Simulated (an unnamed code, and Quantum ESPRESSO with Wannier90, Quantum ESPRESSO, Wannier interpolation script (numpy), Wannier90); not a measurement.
# Do two codes agree on the Hall response of 1 ML Ni on Rh(111), fcc site, 1 substrate layers?

The same cell of 1 ML Ni on Rh(111), fcc site, 1 substrate layers goes through two programs. Which numbers are robust?

Method: PBEsol, plane waves, spinors with spin–orbit coupling; Wannier interpolation on the unnamed code's states, and Quantum ESPRESSO with Wannier90.

Report form: the programs' logs are mostly left out.

## Step 1: The starting structure

The cell holds 2 atoms: 1 Rh and 1 Ni. Its edges and angles: a = 2.684 Å, b = 2.684 Å, c = 16.065 Å, α = 90.0°, β = 90.0°, γ = 120.0°. pseudomorphic film on a typed substrate lattice, hard-sphere layer spacings, unrelaxed, 14 A of vacuum. Vacuum lies along c.

 

## Step 2: The state with spin–orbit coupling, the unnamed code

Anomalous and spin Hall currents need spin–orbit coupling here, so the states are spinors from the start. The run fixes the density and the energy scale for the windows of the Wannier step. With the coupling on, the direction of the moments lowers the symmetry and decides which components may be finite. A path through the zone is solved too, as a test for the model.

Starting order: parallel moments, majority spin along (0.00, 0.00, 1.00).

input.yaml reads:

```yaml
crystal:
  lattice:
    - [2.683965, 0.0, 0.0]
    - [-1.341983, 2.324382, 0.0]
    - [0.0, 0.0, 16.065287]
  atoms:
    - { symbol: Rh, position: [0.0, 0.0, 0.435722] }
    - { symbol: Ni, position: [0.666667, 0.333333, 0.564278], spin: 1.0, spin_axis: [0.0, 0.0, 1.0] }
kpoints:
  mp_grid: { grid: [9, 9, 1] }
  band_path:
    path:
      - [0.0, 0.0, 0.0]
      - [0.4999999665, -7.95e-08, 0.0]
      - [0.333333311, 0.3333332762, 0.0]
      - [0.0, 0.0, 0.0]
    npoints: 15
scf:
  occupations: { method: fermi_dirac, width: 0.05 }
  n_extra_bands: 19
  max_iter: 120
hamiltonian:
  xc: pbesol
  pseudopotentials: { kind: nc_fr }
magnetization:
  noncollinear: true
  spin_orbit: true
basis:
  ecutwfc: 1070.0
output:
  write_bands: true
  eigenvalues: true
checkpoint:
  write: ck
```

Started as:

```bash
$ dft run input.yaml --threads 2 --pin off --max-ram 6144MiB --backend cpu --events-out ev --progress --plain --runs-dir out
```

Wall time 4.7 min (2 threads of Arm Neoverse N1, shared host); peak memory 1.3 GiB.

Read from the output:

| Quantity | Value |
| --- | --- |
| Fermi energy | 1.281 eV |
| magnetization | 1.728 μB |

The run ends ferromagnetic, in the typed pattern.

The cutoff lies under the one recommended for these potentials, to save time; total energies need not be converged at it.

## Step 3: The Wannier set

Hall sums need up to millions of k-points, far too many to solve directly. Wannier functions carry the Hamiltonian from a coarse mesh to any point. States in the frozen window are kept exactly on the mesh, and the wide outer window gives the s and p orbitals states to project on.

Trial orbitals: Rh 5s, Rh 5p, Rh 4d, Ni 4s, Ni 4p and Ni 3d (36 spinor functions). The windows are counted from the Fermi energy of the run before: outer to 38.0 eV above it, frozen to 3.0 eV.

input.yaml, the sections that differ from step 2:

```yaml
kpoints:
  mp_grid: { grid: [9, 9, 1] }
checkpoint:
  read: ck
  post_process_only: true
output:
  wannier:
    kmesh: [6, 6, 1]
    projections:
      - { species: Rh, l: s, shell: 5 }
      - { species: Rh, l: p, shell: 5 }
      - { species: Rh, l: d, shell: 4 }
      - { species: Ni, l: s, shell: 4 }
      - { species: Ni, l: p, shell: 4 }
      - { species: Ni, l: d, shell: 3 }
    seedname: w
    disentanglement: { window: [-5.48, 39.28], frozen_window: [-5.48, 4.28] }
# crystal, scf, hamiltonian, magnetization, basis: as in step 2
```

It took 18 min on 2 threads; peak memory 2.7 GiB.

The run wrote the overlaps, projections and energies for the next step.

## Step 4: Berry-phase sums

Now the model is summed over the zone. Several meshes show the convergence; the finer ones use the symmetry of the state to skip equivalent points.

A script picks the subspace from the projections, lowers the spread by a short descent, and takes spin and orbital operators from the orthonormalised projections. Pairs of states closer than 0.02 eV are damped in the spin and orbital sums (the key broadening serves the optics alone). Meshes are rounded to multiples of the Wannier mesh, and the results are averaged over the point group, which imposes its zeros and equalities. The tops of the windows are set anew from the energies on the Wannier mesh. The key l_leaves_out drops the listed p shells from the orbital operator. The cell holds 16.1 Å along the normal, vacuum included. Logs give S/cm of that cell; tables and results give the sheet's conductance, and components with a current or field along the normal have no meaning. The axis is that of the majority spin, which the programs print as a positive magnetization.

berry.in reads:

```
seed = w
model = projections
fermi_energy = 1.28051
temperature = 200
threads = 2
electrons = 19
moments = 0.000 -0.000 0.733  0.000 0.000 0.915
meshes = 54 54 1  114 114 1  168 168 1
reduce_mesh = true
outer_window = -5.48 39.15
frozen_window = -5.48 4.28
subspace_iterations = 15
spread_steps = 150
start = atomic
l_leaves_out = 2 5  # p shells of the metals
broadening = 0.1
plane = -0.5 -0.5 -0.0  1 0 0  0 1 0
plane_points = 61
node_window = 0.2
node_mesh = 14
tight_binding_limit = true
bands_file = bands.tsv
path = 0 0 0  0.49999997 -7.95e-08 0  0.33333331 0.33333328 0  0 0 0
check_window = 1.5
```

Started as:

```bash
$ python berry.py berry.in
```

The job ended after 64 s (2 threads; peak memory 0.57 GiB; 96 s of CPU time).

The model follows the run's bands within 1.5 eV of the Fermi energy to 33 meV r.m.s. and 323 meV at worst, inside the 50 and 400 meV that were set as limits.

On the meshes from coarse to fine the Hall conductance at 200 K reads 0.450, 0.761 and 0.860 e²/h. The last step changes it by about 12 %, so the sum is not converged.

On the meshes from coarse to fine the spin Hall component z:xy at 200 K reads 0.161, 0.313 and 0.229 (hbar/e) e²/h. The last step changes it by about 37 %, so the sum is not converged.

T = 200 K, mesh [168, 168, 1]. Table of anomalous Hall conductivity, xy by shift of the Fermi energy, zero at the neutral filling:

```
shift of the Fermi energy (eV)  anomalous Hall conductivity, xy (e²/h)
                         -1.50                                   -0.45
                         -1.40                                  -0.068
                         -1.35                                   0.676
                         -1.25                                   -3.47
                         -1.20                                   -1.97
                         -1.10                                  -0.496
                         -1.00                                   0.296
                         -0.95                                   -1.06
                         -0.85                                  -0.773
                         -0.75                                   -1.41
                         -0.70                                   -1.37
                         -0.60                                   -0.51
                         -0.55                                  -0.635
                         -0.45                                   -2.20
                         -0.35                                  -0.098
                         -0.30                                  -0.838
                         -0.20                                   -1.15
                         -0.10                                  -0.529
                         -0.05                                   0.105
                          0.00                                    0.86
                          0.05                                   0.617
                          0.10                                   0.962
                          0.20                                   0.035
                          0.30                                    1.98
                          0.35                                    2.47
                          0.45                                    3.58
                          0.55                                    2.46
                          0.60                                    1.47
                          0.70                                  -0.104
                          0.75                                  -0.512
                          0.85                                  -0.316
                          0.95                                  -0.042
                          1.00                                   0.093
                          1.10                                   0.354
                          1.20                                   0.732
                          1.25                                    1.02
                          1.35                                    1.75
                          1.40                                    2.06
                          1.50                                    1.22
```

T = 200 K, mesh [168, 168, 1]. Spin Hall conductivity, z:xy against shift of the Fermi energy, zero at the neutral filling:

```
shift of the Fermi energy (eV)  spin Hall conductivity, z:xy ((hbar/e) e²/h)
                         -1.50                                         0.378
                         -1.40                                        -0.129
                         -1.35                                         0.201
                         -1.25                                          1.14
                         -1.20                                          1.04
                         -1.10                                        -0.365
                         -1.00                                        -0.742
                         -0.95                                        -0.848
                         -0.85                                        -0.306
                         -0.75                                        -0.272
                         -0.70                                        -0.075
                         -0.60                                         0.221
                         -0.55                                         0.442
                         -0.45                                          1.60
                         -0.35                                          0.78
                         -0.30                                         0.348
                         -0.20                                         0.307
                         -0.10                                         0.156
                         -0.05                                          0.19
                          0.00                                         0.229
                          0.05                                         0.151
                          0.10                                         0.067
                          0.20                                         0.078
                          0.30                                         0.153
                          0.35                                         0.026
                          0.45                                         0.469
                          0.55                                          1.32
                          0.60                                          1.15
                          0.70                                         0.996
                          0.75                                         0.942
                          0.85                                         0.691
                          0.95                                          0.52
                          1.00                                         0.464
                          1.10                                         0.434
                          1.20                                         0.496
                          1.25                                         0.589
                          1.35                                         0.797
                          1.40                                          0.79
                          1.50                                         0.559
```

## Step 5: SCF on spinors, Quantum ESPRESSO

The second program starts from the same cell and the same pattern of moments (typed as fractions of the valence charge, somewhat larger).

Starting order: parallel moments, majority spin along (0.00, 0.00, 1.00).

scf.in reads:

```
&control
  calculation = 'scf', prefix = 'w', outdir = './tmp', pseudo_dir = './pseudo'
/
&system
  ibrav = 0, nat = 2, ntyp = 2
  ecutwfc = 83
  occupations = 'smearing', smearing = 'fd', degauss = 0.003675
  nbnd = 55
  noncolin = .true., lspinorb = .true.
  starting_magnetization(2) = 0.083, angle1(2) = 0.0000, angle2(2) = 0.0000
/
&electrons
  conv_thr = 1e-09, mixing_beta = 0.4, mixing_mode = 'plain', electron_maxstep = 100
/
CELL_PARAMETERS angstrom
 2.68396500 0.00000000 0.00000000
 -1.34198300 2.32438200 0.00000000
 0.00000000 0.00000000 16.06528700
ATOMIC_SPECIES
 Rh 1.0 Rh.upf
 Ni 1.0 Ni.upf
ATOMIC_POSITIONS crystal
 Rh 0.00000000 0.00000000 0.43572200
 Ni 0.66666700 0.33333300 0.56427800
K_POINTS automatic
 9 9 1 0 0 0
```

Started as:

```bash
$ OMP_NUM_THREADS=1 mpirun -n 2 pw.x -nk 2 -in scf.in > scf.out
```

Hardware: 2 MPI ranks.

This step gave:

| Quantity | Value |
| --- | --- |
| Fermi energy | 1.281 eV |
| magnetization | 0, 0, 1.73 μB |
| absolute magnetization | 1.87 μB |

The run ends ferromagnetic, in the typed pattern.

## Step 6: Non-self-consistent run

This interface needs every point of a uniform mesh, without symmetry, and many empty states for the outer window.

nscf.in reads:

```
&control
  calculation = 'nscf', prefix = 'w', outdir = './tmp', pseudo_dir = './pseudo', verbosity = 'low'
/
&system
  ibrav = 0, nat = 2, ntyp = 2
  ecutwfc = 83
  occupations = 'smearing', smearing = 'fd', degauss = 0.003675
  nbnd = 176
  noncolin = .true., lspinorb = .true.
  starting_magnetization(2) = 0.083, angle1(2) = 0.0000, angle2(2) = 0.0000
  nosym = .true., noinv = .true.
/
&electrons
  conv_thr = 1e-09, mixing_beta = 0.4, mixing_mode = 'plain', electron_maxstep = 100, diago_full_acc = .true.
/
CELL_PARAMETERS angstrom
 2.68396500 0.00000000 0.00000000
 -1.34198300 2.32438200 0.00000000
 0.00000000 0.00000000 16.06528700
ATOMIC_SPECIES
 Rh 1.0 Rh.upf
 Ni 1.0 Ni.upf
ATOMIC_POSITIONS crystal
 Rh 0.00000000 0.00000000 0.43572200
 Ni 0.66666700 0.33333300 0.56427800
K_POINTS crystal
36
 0.0000000000 0.0000000000 0.0000000000 0.02777778
 0.0000000000 0.1666666667 0.0000000000 0.02777778
 0.0000000000 0.3333333333 0.0000000000 0.02777778
 ... (the rest of the uniform mesh)
```

Started as:

```bash
$ OMP_NUM_THREADS=1 mpirun -n 2 pw.x -nk 2 -in nscf.in > nscf.out
```

## Step 7: The interface to Wannier90

Overlaps between neighbouring points give spreads and the position operator; the spin matrices serve the spin current.

pw2wan.in reads:

```
&inputpp
  outdir = './tmp', prefix = 'w', seedname = 'w'
  write_mmn = .true., write_amn = .true., write_spn = .true., spn_formatted = .true.
/
```

Started as:

```bash
$ OMP_NUM_THREADS=1 mpirun -n 2 pw2wannier90.x -in pw2wan.in > pw2wannier90.out
```

## Step 8: Wannier90

The subspace is chosen for smoothness across the zone with the frozen states kept; with no localisation steps the functions are the projections of the trial orbitals on that subspace.

w.win reads:

```
num_wann = 36
num_bands = 160
exclude_bands = 1-16
dis_win_max = 41.51
dis_froz_max = 4.28
dis_num_iter = 100
dis_conv_tol = 1e-7
dis_mix_ratio = 0.8
num_iter = 0
conv_tol = 1e-6
conv_window = 4
num_print_cycles = 50
guiding_centres = true
spinors = true
spn_formatted = true
write_u_matrices = true
begin projections
f=0.000000,0.000000,0.435722:s;p;d
f=0.666667,0.333333,0.564278:s;p;d
end projections
begin unit_cell_cart
ang
 2.68396500 0.00000000 0.00000000
 -1.34198300 2.32438200 0.00000000
 0.00000000 0.00000000 16.06528700
end unit_cell_cart
begin atoms_frac
Rh 0.00000000 0.00000000 0.43572200
Ni 0.66666700 0.33333300 0.56427800
end atoms_frac
mp_grid = 6 6 1
begin kpoints
 0.0000000000 0.0000000000 0.0000000000
 0.0000000000 0.1666666667 0.0000000000
 0.0000000000 0.3333333333 0.0000000000
 ... (the rest of the uniform mesh)
end kpoints
```

Started as:

```bash
$ OMP_NUM_THREADS=1 mpirun -n 2 wannier90.x w > wannier90.out
```

Wannier90's subspace iteration was stopped at its cap, which is common practice; the check of the interpolation is the first test of the model.

Read from the output:

```
gauge-invariant spread : 25.98 Å²
diagonal spread        : 0.04818 Å²
off-diagonal spread    : 19.84 Å²
total spread           : 45.87 Å²
```

Interpolated by postw90 (geninterp) along a path through the zone, the model misses the run's bands near the Fermi energy by 11 meV r.m.s. (98 meV at most).

(Continued in part 2 of 2.)

[Logs and program files are shortened in this print: banners, set-up blocks, solver, clock and traceback lines can be left out without a mark of their own.]

[Logs are printed without paths, hosts, clocks, repeated set-up lines and the standing remarks that a program may print on its own settings, such as how far it seeks lower states.]

[Hosts, paths, dates, database ids (printed as entryN), source tags and the programs' standing remarks are cut or masked in the printed files.]

[Where a cell is said to come from a database of computed structures, the database is the Materials Project.]

[Lattice constants of own cells that a recipe calls measured were typed without a cited source.]

[This study's Quantum ESPRESSO runs used version 7.5.]
